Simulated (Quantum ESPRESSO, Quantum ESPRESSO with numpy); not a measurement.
**SiC (4H polytype, cell built by hand): band edges, effective masses and transport**

Aim: where do the bands of SiC (4H polytype, cell built by hand) have their extrema, how heavy are electrons and holes, and what Seebeck coefficient follows?

Method: DFT PBEsol, scalar-relativistic, plane waves, GBRV ultrasoft pseudopotentials, in Quantum ESPRESSO 7.5.

Most raw output is cut from this account.

**1. Starting point**

It takes space group P6_3mc (No. 186, hexagonal). The conventional cell has a = 3.081 Å, b = 3.081 Å, c = 10.063 Å, α = 90.00°, β = 90.00°, γ = 120.00°. Nearest to Si lie 4 C at 1.89 Å. Nearest to C lie 4 Si at 1.89 Å. C has 4 Si at 1.89 Å nearest. Farther neighbours are not listed.

Structure file:

```cif
data_structure
_symmetry_space_group_name_H-M 'P6_3mc'
_symmetry_Int_Tables_number 186
_cell_length_a 3.0810
_cell_length_b 3.0810
_cell_length_c 10.0625
_cell_angle_alpha 90.000
_cell_angle_beta 90.000
_cell_angle_gamma 120.000
_cell_volume 82.72
loop_
_atom_site_label
_atom_site_type_symbol
_atom_site_symmetry_multiplicity
_atom_site_Wyckoff_symbol
_atom_site_fract_x
_atom_site_fract_y
_atom_site_fract_z
_atom_site_occupancy
Si1 Si 2 b 0.66667 0.33333 0.00000 1
Si2 Si 2 a 0.00000 0.00000 0.25000 1
C1 C 2 b 0.66667 0.33333 0.18750 1
C2 C 2 a 0.00000 0.00000 0.43750 1
```

**2. A first look on a coarse mesh**

A cheap first run: it tells metal from semiconductor and sets the mesh and the occupations of what follows.

probe.in reads:

```
&CONTROL
  calculation = 'scf'
  prefix      = 'x'
  outdir      = './tmp'
  pseudo_dir  = './pseudo'
  tprnfor     = .true.
  tstress     = .true.
  verbosity   = 'high'
/
&SYSTEM
  ibrav       = 0
  nat         = 8
  ntyp        = 2
  ecutwfc     = 45.0
  ecutrho     = 270.0
  occupations = 'smearing'
  smearing    = 'gaussian'
  degauss     = 0.01
/
&ELECTRONS
  conv_thr         = 1.0d-07
  mixing_beta      = 0.7
  electron_maxstep = 100
/
ATOMIC_SPECIES
 Si     28.0850  Si.upf
 C      12.0110  C.upf
CELL_PARAMETERS angstrom
     3.081000000    0.000000000    0.000000000
    -1.540500000    2.668224000    0.000000000
     0.000000000    0.000000000   10.062504000
ATOMIC_POSITIONS crystal
 Si     0.666667000   0.333333000   0.000000000
 Si     0.000000000   0.000000000   0.250000000
 Si     0.333333000   0.666667000   0.500000000
 Si     0.000000000   0.000000000   0.750000000
 C      0.666667000   0.333333000   0.187500000
 C      0.000000000   0.000000000   0.437500000
 C      0.333333000   0.666667000   0.687500000
 C      0.000000000   0.000000000   0.937500000
K_POINTS automatic
 6 6 2 0 0 0
```

The run is started by

```sh
OMP_NUM_THREADS=1 mpirun -n 4 pw.x -nk 4 -in probe.in > probe.out
```

Wall time 5.3 s (4 MPI ranks of Arm Neoverse V2, shared host); peak memory 0.1 GiB; 21 s of CPU time.

A gap read on the k-mesh alone can miss the band edges.

Numbers from this step:

```
free energy                  : -1146.8862 eV
energy per atom              : -143.3608 eV
volume per atom              : 10.34 Å³
pressure                     : -0.1693 GPa
gap on the ground-state mesh : 2.113 eV
```

Force by atom:

```csv
atom,x (eV/Å),y (eV/Å),z (eV/Å),size
Si1,0.000,0.000,-0.063,0.063
Si2,0.000,0.000,-0.086,0.086
Si3,0.000,0.000,-0.063,0.063
Si4,0.000,0.000,-0.086,0.086
C5,0.000,0.000,0.176,0.176
C6,0.000,0.000,-0.026,0.026
C7,0.000,0.000,0.176,0.176
C8,0.000,0.000,-0.026,0.026
```

The cell starts near rest (-0.2 GPa), and the mesh shows a gap of 2.11 eV.

**3. Relaxing the structure**

Gaps and masses hang on the geometry, which is therefore relaxed at this level first.

relax.in reads:

```
&CONTROL
  calculation   = 'vc-relax'
  prefix        = 'x'
  outdir        = './tmp'
  pseudo_dir    = './pseudo'
  tprnfor       = .true.
  tstress       = .true.
  forc_conv_thr = 2.0d-05
  etot_conv_thr = 1.0d-07
  nstep         = 40
/
&SYSTEM
  ibrav       = 0
  nat         = 8
  ntyp        = 2
  ecutwfc     = 45.0
  ecutrho     = 270.0
  occupations = 'fixed'
  nbnd        = 18
/
&ELECTRONS
  conv_thr         = 1.0d-11
  mixing_beta      = 0.7
  electron_maxstep = 100
/
&IONS
/
&CELL
  press_conv_thr = 0.1
/
ATOMIC_SPECIES
 Si     28.0850  Si.upf
 C      12.0110  C.upf
CELL_PARAMETERS angstrom
     3.081000000    0.000000000    0.000000000
    -1.540500000    2.668224000    0.000000000
     0.000000000    0.000000000   10.062504000
ATOMIC_POSITIONS crystal
 Si     0.666667000   0.333333000   0.000000000
 Si     0.000000000   0.000000000   0.250000000
 Si     0.333333000   0.666667000   0.500000000
 Si     0.000000000   0.000000000   0.750000000
 C      0.666667000   0.333333000   0.187500000
 C      0.000000000   0.000000000   0.437500000
 C      0.333333000   0.666667000   0.687500000
 C      0.000000000   0.000000000   0.937500000
K_POINTS automatic
 9 9 4 0 0 0
```

The run is started by

```sh
OMP_NUM_THREADS=1 mpirun -n 4 pw.x -nk 4 -in relax.in > relax.out
```

The job ended after 53 s (4 MPI ranks; peak memory 0.11 GiB; 3.5 min of CPU time).

Step by step:

```csv
step,energy less that of the first step (eV),largest force (eV/Å),volume (Å³)
1,0.0000,0.1686,82.72
2,-0.0015,0.0474,82.64
3,-0.0016,0.0137,82.65
4,-0.0017,0.0004,82.65
5,-0.0017,0.0001,82.65
6,-0.0016,0.0001,82.65
```

```csv
"conventional cell, symmetrised",before,after,change
a (Å),3.081,3.078,-0.1 %
b (Å),3.081,3.078,-0.1 %
c (Å),10.063,10.075,+0.1 %
volume (Å³/atom),10.34,10.33,-0.1 %
```

Numbers from this step:

```
free energy                  : -1146.9107 eV
energy per atom              : -143.3638 eV
volume per atom              : 10.33 Å³
pressure                     : 0 GPa
gap on the ground-state mesh : 2.233 eV
```

The relaxation ends with a largest force of 9.3e-5 eV/Å.

**4. Ground state**

The self-consistent density of the unstrained cell, on which its band runs build.

scf.in reads:

```
&CONTROL
  calculation = 'scf'
  prefix      = 'x'
  outdir      = './tmp'
  pseudo_dir  = './pseudo'
  tprnfor     = .true.
  tstress     = .true.
/
&SYSTEM
  ibrav       = 0
  nat         = 8
  ntyp        = 2
  ecutwfc     = 45.0
  ecutrho     = 270.0
  occupations = 'fixed'
  nbnd        = 18
/
&ELECTRONS
  conv_thr         = 1.0d-12
  mixing_beta      = 0.7
  electron_maxstep = 100
/
ATOMIC_SPECIES
 Si     28.0850  Si.upf
 C      12.0110  C.upf
CELL_PARAMETERS angstrom
     3.077758089    0.000000000    0.000000000
    -1.538879044    2.665416692    0.000000000
     0.000000000    0.000000000   10.074949602
ATOMIC_POSITIONS crystal
 Si     0.666666667   0.333333333  -0.000087004
 Si     0.000000000   0.000000000   0.249842133
 Si     0.333333333   0.666666667   0.499912996
 Si     0.000000000   0.000000000   0.749842133
 C      0.666666667   0.333333333   0.187942696
 C      0.000000000   0.000000000   0.437302175
 C      0.333333333   0.666666667   0.687942696
 C      0.000000000   0.000000000   0.937302175
K_POINTS automatic
 9 9 4 0 0 0
```

The run is started by

```sh
OMP_NUM_THREADS=1 mpirun -n 4 pw.x -nk 4 -in scf.in > scf.out
```

The job ended after 13 s (4 MPI ranks; peak memory 0.11 GiB).

At this level the gap is 2.23 eV on the k-mesh of the self-consistent run, which can miss the band edges.

**5. Bands over the whole zone**

A mesh of 18×18×6 points at fixed density shows where the extrema lie and feeds the interpolation.

nscf.in, as its differences from scf.in of step 4:

```diff
@@ -1,3 +1,4 @@
 &CONTROL
-  calculation = 'scf'
+  verbosity = 'high'
+  calculation = 'nscf'
   prefix      = 'x'
@@ -5,6 +6,5 @@
   pseudo_dir  = './pseudo'
-  tprnfor     = .true.
-  tstress     = .true.
 /
 &SYSTEM
+  nbnd = 30
   ibrav       = 0
@@ -15,5 +15,6 @@
   occupations = 'fixed'
-  nbnd        = 18
 /
 &ELECTRONS
+  diago_full_acc = .true.
+  diago_thr_init = 1.0d-9
   conv_thr         = 1.0d-12
@@ -39,2 +40,2 @@
 K_POINTS automatic
- 9 9 4 0 0 0
+ 18 18 6 0 0 0
```

The run is started by

```sh
OMP_NUM_THREADS=1 mpirun -n 4 pw.x -nk 4 -in nscf.in > nscf.out
```

Elapsed: 42 s, on 4 MPI ranks; peak memory 0.09 GiB.

This step gave:

- gap on the band mesh: 2.119 eV

**6. Bands along a path**

The levels are followed along a path through the zone.

A path through the symmetry points, for the eye.

bands.in, as its differences from nscf.in of step 5:

```diff
@@ -2,3 +2,3 @@
   verbosity = 'high'
-  calculation = 'nscf'
+  calculation = 'bands'
   prefix      = 'x'
@@ -39,3 +39,12 @@
  C      0.000000000   0.000000000   0.937302175
-K_POINTS automatic
- 18 18 6 0 0 0
+K_POINTS crystal
+ 75
+   0.000000000  0.000000000  0.000000000 1
+   0.062500000  0.000000000  0.000000000 1
+   0.125000000  0.000000000  0.000000000 1
+   0.187500000  0.000000000  0.000000000 1
+   0.250000000  0.000000000  0.000000000 1
+   0.312500000  0.000000000  0.000000000 1
+   0.375000000  0.000000000  0.000000000 1
+   0.437500000  0.000000000  0.000000000 1
+      [... 67 more points cut here ...]
```

The run is started by

```sh
OMP_NUM_THREADS=1 mpirun -n 4 pw.x -nk 4 -in bands.in > bands.out
```

The job ended after 21 s (4 MPI ranks; peak memory 0.09 GiB).

Electronic bands along the path, in eV, zero at the Fermi or highest occupied level of the dense run; v1 is the highest filled band, c1 the lowest empty one:

```csv
point,v4,v3,v2,v1,c1,c2,c3,c4
Γ,-0.59,-0.05,0.00,0.00,5.03,5.61,6.25,6.25
halfway,-1.68,-1.64,-0.84,-0.55,3.68,4.20,4.97,6.03
M,-2.38,-2.23,-1.59,-1.13,2.12,2.24,4.11,4.66
halfway,-3.24,-2.58,-1.94,-1.86,3.04,3.89,4.60,5.98
K,-4.03,-2.90,-2.90,-1.68,3.86,3.86,5.11,5.50
halfway,-2.53,-2.10,-1.57,-0.94,4.60,4.83,5.20,6.23
Γ,-0.59,-0.05,0.00,0.00,5.03,5.61,6.25,6.25
halfway,-0.42,-0.42,-0.06,-0.06,5.09,5.46,6.44,6.51
A,-0.21,-0.21,-0.21,-0.21,5.24,5.24,6.70,6.70
halfway,-1.28,-1.28,-0.92,-0.92,3.85,3.85,5.47,5.47
L,-2.53,-2.53,-1.56,-1.56,2.53,2.53,4.11,4.11
halfway,-3.25,-3.25,-2.06,-2.06,3.42,3.42,5.40,5.40
H,-2.77,-2.77,-2.47,-2.47,3.12,3.12,6.61,6.61
halfway,-2.17,-2.17,-1.05,-1.05,4.86,4.86,5.43,5.43
A,-0.21,-0.21,-0.21,-0.21,5.24,5.24,6.70,6.70
jump to L,-2.53,-2.53,-1.56,-1.56,2.53,2.53,4.11,4.11
halfway,-2.51,-1.98,-1.91,-1.25,2.36,2.36,3.91,4.69
M,-2.38,-2.23,-1.59,-1.13,2.12,2.24,4.11,4.66
jump to H,-2.77,-2.77,-2.47,-2.47,3.12,3.12,6.61,6.61
halfway,-3.61,-2.67,-2.67,-2.01,3.43,3.43,5.54,6.09
K,-4.03,-2.90,-2.90,-1.68,3.86,3.86,5.11,5.50
```

On this path the gap is indirect, 2.12 eV, with the valence top at Γ and the conduction bottom at M. The least direct gap is 3.25 eV.

**7. Effective masses**

The curvature is taken from levels at small steps around each extremum, in 13 directions and at two step lengths.

bands.in: that of step 6 with these lines changed.

```diff
@@ -40,11 +40,11 @@
 K_POINTS crystal
- 75
-   0.000000000  0.000000000  0.000000000 1
-   0.062500000  0.000000000  0.000000000 1
-   0.125000000  0.000000000  0.000000000 1
-   0.187500000  0.000000000  0.000000000 1
-   0.250000000  0.000000000  0.000000000 1
-   0.312500000  0.000000000  0.000000000 1
-   0.375000000  0.000000000  0.000000000 1
-   0.437500000  0.000000000  0.000000000 1
-      [... 67 more points cut here ...]
+ 159
+   0.000000000 -0.500000000  0.000000000 1
+   0.019593617 -0.509796808  0.000000000 1
+   0.000000000 -0.483031430  0.000000000 1
+   0.000000000 -0.500000000  0.064139121 1
+   0.013854779 -0.494928799  0.000000000 1
+   0.013854779 -0.518925980  0.000000000 1
+   0.013854779 -0.506927389  0.045353208 1
+   0.013854779 -0.506927389 -0.045353208 1
+      [... 151 more points cut here ...]
```

Elapsed: 41 s, on 4 MPI ranks; peak memory 0.09 GiB; 2.8 min of CPU time.

Numbers from this step:

- gap: 2.119 eV
- least direct gap at the extrema: 3.247 eV

Principal masses from central differences at 0.008 and 0.03 1/Å; none where several bands meet, where no mass tensor could be fitted or where the gap at the point is too small for a parabola; 0.04 and 0.08 1/Å away from Γ, extrapolated to zero step, since the plane-wave count jumps with k. Band extrema:

```csv
band,point,k1,k2,k3,valleys in the zone,degeneracy,E - E_VBM (eV),direct gap there (eV),m1 (m_e),m2 (m_e),m3 (m_e),DOS mass of one valley (m_e),conductivity mass (m_e),non-parabolicity (1/eV)
conduction,M,0,-0.5,0,3,1,2.119,3.247,0.275,0.306,0.556,0.361,0.345,-
conduction,H,0.3333,0.3333,0.5,2,2,3.119,5.591,-,-,-,-,-,-
valence,Γ,0,0,0,1,2,0,5.034,-,-,-,-,-,-
```

Cartesian directions of the cell. Directional masses, by row:

```csv
band,point,branch from the edge,offset from the edge (eV),m along 100 (m_e),m along 010 (m_e),m along 001 (m_e),m along 110 (m_e),m along 101 (m_e),m along 011 (m_e),m along 111 (m_e)
conduction,M,1,0,0.275,0.556,0.306,0.368,0.29,0.395,0.345
conduction,H,1,0,0.621,0.621,0.265,0.621,0.516,0.516,0.618
conduction,H,2,0,0.621,0.621,0.265,0.621,0.29,0.29,0.328
valence,Γ,1,0,3.5,3.65,1.61,3.57,2.22,2.24,2.55
valence,Γ,2,0,0.31,0.31,1.61,0.31,0.521,0.521,0.425
valence,Γ,3,0.0519,1.47,1.47,0.202,1.47,0.356,0.356,0.477
```

Band alignment, in eV, zero at the valence-band maximum:

```csv
,energy (eV)
conduction M,2.12
conduction H,3.12
conduction H,3.12
valence Γ,0.00
valence Γ,0.00
valence Γ,-0.05
```

The refined gap is 2.119 eV, 114 meV under the value on the ground-state mesh, which misses an extremum.

**8. Transport from the interpolated bands**

Boltzmann transport with one relaxation time: doping only moves the chemical potential, and τ drops out of the Seebeck and Hall coefficients.

This step: DFT PBEsol, scalar-relativistic, plane waves, GBRV ultrasoft pseudopotentials (Quantum ESPRESSO with numpy post-processing).

Numbers from this step:

- hole density-of-states mass at 300 K: 2.5 m_e, all valleys
- electron density-of-states mass at 300 K: 0.748 m_e, all valleys; rough where light
- gap used: 2.119 eV

(Continued in part 2 of 2.)

[Launcher and loader lines and one remark on files are left out of these logs.]

[Logs are printed without paths, hosts, clocks, repeated set-up lines and the standing remarks that a program may print on its own settings, such as how far it seeks lower states.]

[Hosts, paths, dates, database ids (printed as entryN), source tags and the programs' standing remarks are cut or masked in the printed files.]
